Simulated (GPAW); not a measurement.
Entries from a set of simulations; values are calculated unless marked as measured.

```
! title: Screening of a field by Bi2Te2Se quintuple layer monolayer
! method: GPAW, PAW setups; slab in vacuum (and 2 further levels or steps)
! program: GPAW 26.7.0
! settings of one run: mode pw, cutoff 400 eV, PBE, k mesh (9, 9), fermi-dirac smearing, smearing width 0.05 eV, nbands 160, dipole on, probe 4.8 Å, vac 7 Å
! cost: 10 runs, 23 min in all on 1 thread of Intel Xeon at 2.60GHz (Ice Lake), shared host (the runs of this entry)
! notes: The layer’s cell and atoms come from the relaxation; spin-orbit coupling and temperature are left out.
! work function, both faces (Fermi level placed in the gap by the smearing): 4.98 eV
! ionisation energy from the upper face (highest filled level on the mesh): 5.50 eV
! electron affinity from the upper face (lowest empty Kohn-Sham level on the mesh): 4.61 eV
! dipole along the normal: -4.0e-5 e Å, near the numerical noise
! induced dipole per field: 0.866 e Å per V/Å
! out-of-plane polarisability per area, α/(ε0 A): 9.62 Å
CELL_PARAMETERS angstrom
4.33471 0.00000 0.00000
-2.16735 3.75397 0.00000
0.00000 0.00000 21.27720
ATOMIC_POSITIONS crystal
Te 0.33333 0.66667 0.32899
Bi 0.66667 0.33333 0.41204
Se 0.00000 0.00000 0.50000
Bi 0.33333 0.66667 0.58796
Te 0.66667 0.33333 0.67101
```

[Logs are printed without paths, hosts, clocks, repeated set-up lines and the standing remarks that a program may print on its own settings, such as how far it seeks lower states.]

[Hosts, paths, dates, database ids (printed as entryN), source tags and the programs' standing remarks are cut or masked in the printed files.]
